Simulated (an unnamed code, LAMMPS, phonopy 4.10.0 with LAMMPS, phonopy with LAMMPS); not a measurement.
# VMo3 (Pm-3m): what fitted potentials make of the phonons, part 3 of 4

How near do fitted potentials come to DFT for the vibrations of VMo3 (Pm-3m)?

unnamed code; DFT PBE, scalar-relativistic, plane waves, PAW (first level; the others are named where they enter).

So far, highest frequency (cm⁻¹): step 6 (reference phonons by linear response, PBE) 293; step 9 (from forces to phonons, LAMMPS second-neighbour MEAM (MoCoNiVFeAlCr) (own cell)) 366.

The structure was built from a prototype and need not be the compound's stable phase.

## (11) Quasi-harmonic step, LAMMPS second-neighbour MEAM (MoCoNiVFeAlCr) (own cell)

Level of this step: second-neighbour MEAM (MoCoNiVFeAlCr) interatomic potential (LAMMPS).

Phonon frequencies change with the volume, most of them softening as the cell grows, which shifts the minimum of the free energy with temperature; eight volumes from 97 to 107.5 % of the relaxed one are tried.

Contents of qha.py:

```python
import os
import numpy as np
from ase.io import read, write
from ase.calculators.lammpslib import LAMMPSlib
import json
from ase import Atoms
from ase.constraints import FixSymmetry
from ase.filters import FrechetCellFilter
from ase.optimize import BFGS
from phonopy import Phonopy, PhonopyQHA
from phonopy.structure.atoms import PhonopyAtoms

def calculator(label):
    return LAMMPSlib(lmpcmds=['pair_style meam', 'pair_coeff * * library_2nn.meam Mo Co Ni V Fe Al Cr MoCoNiVFeAlCr_2nn.meam V Mo'],
                     atom_types={'V': 1, 'Mo': 2}, lammps_header=['units metal', 'atom_style atomic', 'atom_modify map array sort 0 0'], log_file=label + '.lammps', keep_alive=True)

def forces_on(cells, stem):
    out = []
    for i, c in enumerate(cells):
        if c is None:
            out.append(np.zeros((natoms, 3)))
            continue
        atoms = Atoms(c.symbols, cell=c.cell, scaled_positions=c.scaled_positions, pbc=True)
        atoms.calc = calculator(stem)
        f = atoms.get_forces()
        out.append(f - f.mean(axis=0))
    return np.array(out)

S = [3, 3, 3]
start = read('POSCAR')
n, natoms = len(start), len(start) * 27
temperatures = np.arange(0, 1011, 10.0)
volumes, energies, F, entropy, cv, top = [], [], [], [], [], []
for x in [0.97, 0.985, 1.0, 1.015, 1.03, 1.045, 1.06, 1.075]:
    atoms = start.repeat(S)
    atoms.set_cell(atoms.cell * x ** (1 / 3), scale_atoms=True)
    atoms.calc = calculator('static')
    energy = atoms.get_potential_energy()
    cell = atoms.cell[:] / np.array(S)[:, None]
    unit = PhonopyAtoms(symbols=start.get_chemical_symbols(), cell=cell, positions=atoms.positions[:n])
    ph = Phonopy(unit, supercell_matrix=S, primitive_matrix='P', symprec=1e-4)
    ph.generate_displacements(distance=0.02)
    ph.forces = forces_on(ph.supercells_with_displacements, 'disp')
    ph.produce_force_constants()
    ph.symmetrize_force_constants()
    ph.run_mesh([14, 14, 14])
    low, high = ph.mesh.frequencies.min(), ph.mesh.frequencies.max()
    print(f'V/V0 {x:.3f}  E {energy / 27:.6f} eV  lowest {low:.3f} THz  highest {high:.3f} THz', flush=True)
    if low < -0.05:
        continue
    ph.run_thermal_properties(temperatures=temperatures)
    d = ph.get_thermal_properties_dict()
    volumes.append(atoms.get_volume() / 27)
    energies.append(energy / 27)
    F.append(d['free_energy'])
    entropy.append(d['entropy'])
    cv.append(d['heat_capacity'])
    top.append(high)
if len(volumes) < 5:
    raise RuntimeError('too few stable volumes for a fit')
qha = PhonopyQHA(volumes=volumes, electronic_energies=energies, temperatures=temperatures, free_energy=np.array(F).T,
                 cv=np.array(cv).T, entropy=np.array(entropy).T, eos='vinet', t_max=1000)
print('static bulk modulus', round(qha.bulk_modulus * 160.2177, 2), 'GPa')
rows = list(zip(temperatures, qha.volume_temperature, qha.thermal_expansion, qha.bulk_modulus_temperature, qha.heat_capacity_P_numerical, qha.gruneisen_temperature))
for t, v, a, b, cp, g in rows[::10]:
    print(f'T {t:5.0f} K  V {v:9.4f} A^3  alpha_V {a * 1e6:8.3f} 1e-6/K  B {b:8.2f} GPa  Cp {cp:8.3f} J/K/mol  gamma {g:7.3f}')
json.dump(dict(rows=np.array(rows).tolist(), volumes=volumes, energies=energies, top=top, b0=qha.bulk_modulus * 160.2177), open('qha.json', 'w'))
```

Contents of POSCAR:

```
V  Mo
 1.0000000000000000
     3.9321280999999999    0.0000000000000000    0.0000000000000000
     0.0000000000000000    3.9321280999999999    0.0000000000000000
     0.0000000000000000    0.0000000000000000    3.9321280999999999
 V   Mo 
   1   3
Direct
  0.0000000000000000  0.0000000000000000  0.0000000000000000
  0.0000000000000000  0.5000000000000000  0.5000000000000000
  0.5000000000000000  0.0000000000000000  0.5000000000000000
  0.5000000000000000  0.5000000000000000  0.0000000000000000
```

On the command line:

```
$ python qha.py
```

The log of the run:

```text
V/V0 0.970  E -25.033280 eV  lowest 0.332 THz  highest 12.332 THz
V/V0 0.985  E -25.060541 eV  lowest 0.169 THz  highest 11.507 THz
V/V0 1.000  E -25.069986 eV  lowest 0.313 THz  highest 10.927 THz
V/V0 1.015  E -25.060416 eV  lowest 0.314 THz  highest 10.417 THz
V/V0 1.030  E -25.032791 eV  lowest 0.308 THz  highest 9.908 THz
V/V0 1.045  E -24.988604 eV  lowest 0.302 THz  highest 9.416 THz
V/V0 1.060  E -24.929235 eV  lowest 0.296 THz  highest 8.939 THz
V/V0 1.075  E -24.855957 eV  lowest 0.291 THz  highest 8.477 THz
static bulk modulus 217.34 GPa
T     0 K  V   60.9769 A^3  alpha_V    0.000 1e-6/K  B   238.32 GPa  Cp    0.000 J/K/mol  gamma   0.000
T   100 K  V   60.9805 A^3  alpha_V    4.700 1e-6/K  B   246.19 GPa  Cp   60.290 J/K/mol  gamma   0.708
T   200 K  V   61.0225 A^3  alpha_V    7.516 1e-6/K  B   261.15 GPa  Cp   85.767 J/K/mol  gamma   0.847
T   300 K  V   61.0622 A^3  alpha_V    5.048 1e-6/K  B   276.89 GPa  Cp   93.307 J/K/mol  gamma   0.554
T   400 K  V   61.0808 A^3  alpha_V    0.829 1e-6/K  B   292.58 GPa  Cp   96.075 J/K/mol  gamma   0.093
T   500 K  V   61.0695 A^3  alpha_V   -4.840 1e-6/K  B   309.12 GPa  Cp   96.837 J/K/mol  gamma  -0.567
T   600 K  V   61.0168 A^3  alpha_V  -13.057 1e-6/K  B   329.37 GPa  Cp   96.458 J/K/mol  gamma  -1.614
T   700 K  V   60.8981 A^3  alpha_V  -27.719 1e-6/K  B   361.93 GPa  Cp   94.129 J/K/mol  gamma  -3.740
T   800 K  V   60.6275 A^3  alpha_V  -73.887 1e-6/K  B   450.66 GPa  Cp   85.765 J/K/mol  gamma -12.319
T   900 K  V   59.1423 A^3  alpha_V   -8.268 1e-6/K  B 305011.07 GPa  Cp 15422.382 J/K/mol  gamma -909.829
T  1000 K  V   59.1234 A^3  alpha_V   -1.575 1e-6/K  B 596554.19 GPa  Cp 4140.886 J/K/mol  gamma -338.103
```

Volumes computed:

```csv
volume (Å³/atom),static energy less the lowest (meV/atom),highest mode on the 14³ mesh (cm⁻¹)
14.74,9.18,411.3
14.97,2.36,383.8
15.2,0,364.5
15.43,2.39,347.5
15.66,9.3,330.5
15.88,20.35,314.1
16.11,35.19,298.2
16.34,53.51,282.8
```

The energy or the modes aren't smooth in volume, so the fit of the free energy fails and no expansion is taken from it.

## (12) Three-phonon scattering, LAMMPS second-neighbour MEAM (MoCoNiVFeAlCr) (own cell)

Heat is carried by phonons until they scatter; pairs of atoms within 4.5 Å are displaced together for the third-order constants that set the scattering.

Contents of kappa.py:

```python
import os
import numpy as np
from ase.io import read, write
from ase.calculators.lammpslib import LAMMPSlib
import json
from ase import Atoms
from phono3py import Phono3py
from phonopy.interface.calculator import read_crystal_structure

def calculator(label):
    return LAMMPSlib(lmpcmds=['pair_style meam', 'pair_coeff * * library_2nn.meam Mo Co Ni V Fe Al Cr MoCoNiVFeAlCr_2nn.meam V Mo'],
                     atom_types={'V': 1, 'Mo': 2}, lammps_header=['units metal', 'atom_style atomic', 'atom_modify map array sort 0 0'], log_file=label + '.lammps', keep_alive=True)

def forces_on(cells, stem):
    out = []
    for i, c in enumerate(cells):
        if c is None:
            out.append(np.zeros((natoms, 3)))
            continue
        atoms = Atoms(c.symbols, cell=c.cell, scaled_positions=c.scaled_positions, pbc=True)
        atoms.calc = calculator(stem)
        f = atoms.get_forces()
        out.append(f - f.mean(axis=0))
    return np.array(out)

cell, info = read_crystal_structure('POSCAR', interface_mode='vasp')
ph3 = Phono3py(cell, supercell_matrix=[3, 3, 3], primitive_matrix='P')
ph3.generate_displacements(distance=0.03, cutoff_pair_distance=4.5)
cells = ph3.supercells_with_displacements
natoms = len(ph3.supercell)
print(sum(c is not None for c in cells), 'displaced supercells of', natoms, 'atoms', flush=True)
ph3.forces = forces_on(cells, 'disp')
ph3.produce_fc3()
ph3.produce_fc2()
ph3.symmetrize_fc3()
ph3.symmetrize_fc2()
ph3.mesh_numbers = [10, 10, 10]
ph3.init_phph_interaction()
ph3.run_thermal_conductivity(temperatures=[100, 200, 300, 400, 600, 800], is_isotope=True)
tc = ph3.thermal_conductivity
for t, k in zip(tc.temperatures, tc.kappa[0]):
    print(f'T {t:5.0f} K  kappa (xx yy zz yz xz xy)', np.round(k, 3), 'W/mK')
json.dump(dict(kappa=tc.kappa[0].tolist(), freq=tc.frequencies.tolist(), gamma=tc.gamma[0, 2].tolist(), mode_kappa=tc.mode_kappa[0, 2, :, :, :3].mean(-1).tolist(),
               velocity=np.linalg.norm(tc.group_velocities, axis=-1).tolist(), points=int(tc.grid_weights.sum()), cells=sum(c is not None for c in cells)), open('kappa.json', 'w'))
```

POSCAR is that of step 11.

On the command line:

```
$ OMP_NUM_THREADS=2 python kappa.py
```

The log of the run:

```text
83 displaced supercells of 108 atoms
T   100 K  kappa (xx yy zz yz xz xy) [ 8.094  8.094  8.094 -0.     0.     0.   ] W/mK
T   200 K  kappa (xx yy zz yz xz xy) [ 4.195  4.195  4.195 -0.     0.     0.   ] W/mK
T   300 K  kappa (xx yy zz yz xz xy) [ 2.842  2.842  2.842 -0.     0.     0.   ] W/mK
T   400 K  kappa (xx yy zz yz xz xy) [ 2.147  2.147  2.147 -0.     0.     0.   ] W/mK
T   600 K  kappa (xx yy zz yz xz xy) [ 1.441  1.441  1.441 -0.     0.     0.   ] W/mK
T   800 K  kappa (xx yy zz yz xz xy) [ 1.084  1.084  1.084 -0.     0.     0.   ] W/mK
```

Numbers from this step:

| Property | Result |
| --- | --- |
| lattice thermal conductivity at 300 K | 2.842 W/(m K) |
| mean free path below which half the heat is carried | 3.44 nm |

Relaxation-time approximation, tetrahedra, natural isotopes. Lattice thermal conductivity, xx against temperature:

```csv
temperature (K),"lattice thermal conductivity, xx (W/(m K))"
100,8.09
200,4.20
300,2.84
400,2.15
600,1.44
800,1.08
```

Cumulative conductivity at 300 K (mean of xx, yy, zz) against wavenumber:

wavenumber (cm⁻¹), cumulative conductivity at 300 K (mean of xx, yy, zz) (W/(m K)) and a bar:
```
        0       0.00 
       12       0.00 
       25       0.08 #
       38       0.20 ##
       50       0.52 #####
       62       0.82 #########
       75       1.19 #############
       88       1.44 ###############
      100       1.63 #################
      113       1.81 ###################
      125       1.94 ####################
      138       2.04 #####################
      150       2.17 #######################
      163       2.22 #######################
      175       2.37 #########################
      194       2.48 ##########################
      206       2.53 ###########################
      219       2.56 ###########################
      231       2.58 ###########################
      244       2.59 ###########################
      256       2.60 ###########################
      269       2.61 ############################
      281       2.65 ############################
      294       2.72 #############################
      306       2.79 ##############################
      319       2.82 ##############################
      331       2.83 ##############################
      344       2.84 ##############################
      356       2.84 ##############################
      369       2.84 ##############################
```

Three-phonon scattering, over irreducible modes of the mesh. Lifetimes at 300 K:

```csv
from (cm⁻¹),to (cm⁻¹),median lifetime (ps)
0,30,6.76
30,61,2.58
61,91,1.6
91,122,0.958
122,152,0.672
152,183,0.397
183,213,0.293
213,244,0.239
244,274,0.312
274,304,0.618
304,335,0.533
335,365,0.292
```

Above 300 K the conductivity falls as T^-0.98, as three-phonon scattering should give. Half of the heat at 300 K travels in modes with free paths under 3.4 nm. In this metal it is the lattice part alone; electrons, which carry most of the heat and also scatter phonons, are left out.

## (13) Forces on displaced supercells, LAMMPS second-neighbour MEAM (MoCoNiVFeAlCr)

Contents of forces.py:

```python
import os
import numpy as np
from ase.io import read, write
from ase.calculators.lammpslib import LAMMPSlib
from glob import glob

def calculator(label):
    return LAMMPSlib(lmpcmds=['pair_style meam', 'pair_coeff * * library_2nn.meam Mo Co Ni V Fe Al Cr MoCoNiVFeAlCr_2nn.meam V Mo'],
                     atom_types={'V': 1, 'Mo': 2}, lammps_header=['units metal', 'atom_style atomic', 'atom_modify map array sort 0 0'], log_file=label + '.lammps', keep_alive=True)

forces = []
for name in sorted(glob('POSCAR-*')):
    atoms = read(name, format='vasp')
    atoms.calc = calculator(name.replace('POSCAR', 'disp'))
    forces.append(atoms.get_forces())
    print(name, 'energy', round(atoms.get_potential_energy(), 6), 'eV  largest force', round(float(abs(forces[-1]).max()), 5), 'eV/A', flush=True)
np.save('forces.npy', np.array(forces))
```

Contents of POSCAR:

```
V  Mo
 1.0000000000000000
     3.9598816083902775   -0.0000000000000000    0.0000000000000000
    -0.0000000000000000    3.9598816083902775    0.0000000000000000
     0.0000000000000000    0.0000000000000000    3.9598816083902775
 V   Mo 
   1   3
Direct
 -0.0000000000000000 -0.0000000000000000  0.0000000000000000
 -0.0000000000000000  0.5000000000000000  0.5000000000000000
  0.5000000000000000  0.0000000000000000  0.5000000000000000
  0.5000000000000000  0.5000000000000000 -0.0000000000000000
```

Contents of displace.py:

```python
import phonopy
from phonopy.interface.calculator import read_crystal_structure, write_supercells_with_displacements

cell, info = read_crystal_structure('POSCAR', interface_mode='vasp')
ph = phonopy.Phonopy(cell, supercell_matrix=[3, 3, 3], primitive_matrix='P')
ph.generate_displacements(distance=0.03)
write_supercells_with_displacements('vasp', ph.supercell, ph.supercells_with_displacements)
ph.save('phonopy_disp.yaml')
print(len(ph.supercells_with_displacements), 'displaced supercells of', len(ph.supercell), 'atoms')
```

On the command line:

```
$ python displace.py
$ python forces.py
```

The log of the run:

```text
POSCAR-001 energy -676.368709 eV  largest force 0.33899 eV/A
POSCAR-002 energy -676.368583 eV  largest force 0.3078 eV/A
```

The largest force components lie between 0.31 and 0.34 eV/Å.

## (14) Force constants by phonopy, LAMMPS second-neighbour MEAM (MoCoNiVFeAlCr)

Contents of phonons.py:

```python
import numpy as np
import phonopy

ph = phonopy.load('phonopy_disp.yaml', produce_fc=False, is_nac=False)
f = np.load('forces.npy')
ph.forces = f - f.mean(axis=1, keepdims=True)
ph.produce_force_constants()
ph.symmetrize_force_constants()
ph.run_mesh([3, 3, 3], is_gamma_center=True)
for q, w, x in zip(ph.mesh.qpoints, ph.mesh.weights, ph.mesh.frequencies):
    print('q', np.round(q, 4), 'weight', w, 'THz', np.round(x, 3))
ph.run_mesh([15, 15, 15], is_gamma_center=True)
ph.run_thermal_properties(temperatures=[100, 300], cutoff_frequency=0.05)
for t, F, S, C in zip(*ph.thermal_properties.thermal_properties):
    print(f'T {t:.0f} K  F {F:.3f} kJ/mol  S {S:.3f} J/K/mol  Cv {C:.3f} J/K/mol')
```

On the command line:

```
$ python phonons.py
```

The log of the run:

```text
q [0. 0. 0.] weight 1 THz [-0.    -0.    -0.     3.278  3.278  3.278  5.936  5.936  5.936  8.541
  8.541  8.541]
q [0.3333 0.     0.    ] weight 6 THz [1.834 1.834 3.436 3.436 3.938 3.99  6.303 6.587 6.587 8.13  8.269 8.269]
q [0.3333 0.3333 0.    ] weight 12 THz [1.43  2.787 2.851 3.319 3.921 4.168 5.87  6.231 7.754 8.176 8.428 8.818]
q [0.3333 0.3333 0.3333] weight 8 THz [1.903 1.903 2.29  3.88  3.88  4.058 4.058 4.897 8.148 8.956 8.956 9.452]
T 100 K  F 10.728 kJ/mol  S 46.780 J/K/mol  Cv 61.078 J/K/mol
T 300 K  F -8.481 kJ/mol  S 135.065 J/K/mol  Cv 93.062 J/K/mol
```

Numbers from this step:

- mean frequency: 174.5 cm⁻¹
- Debye temperature (second moment): 360 K
- logarithmic mean frequency: 151.6 cm⁻¹
- highest optical zone-centre mode (no LO-TO term): 284.9 cm⁻¹
- lowest optical zone-centre mode: 109.4 cm⁻¹
- lowest mode on the q mesh (acoustic ones at the zone centre apart): 47.7 cm⁻¹
- zero-point energy per atom: 32.46 meV
- heat capacity at 300 K: 23.27 J/(mol atoms K)
- vibrational entropy at 300 K: 33.77 J/(mol atoms K)

No LO-TO term; unit eigenvectors of the mass-weighted matrix. The modes at Γ (shares of kinetic energy by element, %):

```csv
mode,frequency (cm⁻¹),symmetry,V %,Mo %
1,0.0,T1u,15,85
2,0.0,T1u,15,85
3,0.0,T1u,15,85
4,109.4,T2u,0,100
5,109.4,T2u,0,100
6,109.4,T2u,0,100
7,198.0,T1u,50,50
8,198.0,T1u,50,50
9,198.0,T1u,50,50
10,284.9,T1u,35,65
11,284.9,T1u,35,65
12,284.9,T1u,35,65
```

Frequencies (cm⁻¹) at each irreducible wavevector; negative means imaginary. Frequencies by wavevector:

```csv
q (fractions),star,mode 1,mode 2,mode 3,mode 4,mode 10,mode 11,mode 12
0 0 0,1,0,0,0,109.4,284.9,284.9,284.9
0.3333 0 0,6,61.18,61.18,114.6,114.6,271.2,275.8,275.8
0.3333 0.3333 0,12,47.7,92.95,95.09,110.7,272.7,281.1,294.1
0.3333 0.3333 0.3333,8,63.47,63.47,76.38,129.4,298.8,298.8,315.3
```

[end of part 3 of 4]

[Host names and launcher messages were left out of these logs when they were recorded.]

[Logs are printed without paths, hosts, clocks, repeated set-up lines and the standing remarks that a program may print on its own settings, such as how far it seeks lower states.]

[Hosts, paths, dates, database ids (printed as entryN), source tags and the programs' standing remarks are cut or masked in the printed files.]
